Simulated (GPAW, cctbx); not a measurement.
# V3Au: what bonding does to one electron reflection, worked out

V3Au, Pm-3m (no. 221), a = 3.8827 Å, b = 3.8827 Å, c = 3.8827 Å, α = 90.00°, β = 90.00°, γ = 90.00°.

```csv
atom,mult.,x,y,z
Au1,1,0,0,0
V1,3,0,1/2,1/2
```

The structure was built from the Cu3Au structure type, with a starting volume within about 10 % of a database entry's, and then relaxed; it need not be the stable form.

A DFT run (GPAW, PBE, 450 eV, 6×6×6 k-points, Fermi–Dirac width 0.1 eV, spin-polarised) gives the static X-ray structure factor of 010 as 53.225 e for the conventional cell; superposed free atoms give 53.583 e. **Problem.** Find the Fourier component V of the crystal potential and the two-beam extinction distance at 120 kV in both cases.

## Step 1: Geometry

The cell volume is Ω = 58.53 Å³ and d(010) = 3.8827 Å, so g = 1/d = 0.2576 Å⁻¹.

## Step 2: The nuclei

Electrons feel nuclei as well as electrons, so the nuclear charges are summed with the same phases.

Phase sums Σ exp(2πi h·x), turned so that the total is real and positive: Au +1.000, V -1.000. Then F_Z = 79 × (+1.000) + 23 × (-1.000) = 56.00 e. The electron term has the same sign for this reflection.

## Step 3: Mott–Bethe

Poisson's equation, term by term, gives V = (e/4πε₀)(F_Z − F)/(πΩg²), with e/4πε₀ = 14.3996 V Å.

The prefactor is 14.3996 × 3.8827²/(π × 58.53) = 1.18048 V per electron. Free atoms: (56.00 − 53.583) × 1.18048 = 2.853 V. Crystal: (56.00 − 53.225) × 1.18048 = 3.276 V. F changes by -0.67 % and V by +14.8 %: the same 0.36 e is measured against F_Z − F = 2.4 e in place of F = 53.6 e.

## Step 4: Extinction distance

In the two-beam case ξ = 1/(λU) with U = 2γm₀eV/h², that is ξ = 150.41 V Å²/(γλV).

At 120 kV, λ = 0.03349 Å and γ = 1.2348. Free atoms: ξ = 1275 Å. Crystal: ξ = 1110 Å. The thickness fringes go as sin²(πt/ξ), so the two patterns slip by a quarter of a period when t|1/ξ₁ − 1/ξ₀| = 1/4, at t ≈ 215 nm. Thermal motion, absorption and many-beam coupling, left out here, change a real pattern.

## Step 5: Answer

V(010) is 3.28 V against 2.85 V, and ξ is 1110 against 1275 Å. Limits: static atoms, two beams.

What the underlying runs cost (V3Au), on shared hosts:

| program | run | level | atoms | k-mesh | cutoff | hardware | wall time |
| --- | --- | --- | --- | --- | --- | --- | --- |
| GPAW | relaxation | PBE, spin-polarised | 4 | 5×5×5 | 570 eV | 4 MPI ranks of Arm Neoverse N1 | 82 s |
| GPAW | SCF and density | PBE, spin-polarised | 4 | 6×6×6 | 450 eV | 4 MPI ranks of Arm Neoverse N1 | 33 s |
| cctbx | structure factors | – | – | – | – | 1 thread of Arm Neoverse N1 | 0.47 s |

Each time is that of one step. Some steps read the files of earlier runs, which need not all be listed here.

[Outputs are excerpts: Python notices, other lines and further rows are left out; steps that failed or that the build refused (PBEsol, TPSS) are not shown.]

[Logs are printed without paths, hosts, clocks, repeated set-up lines and the standing remarks that a program may print on its own settings, such as how far it seeks lower states.]
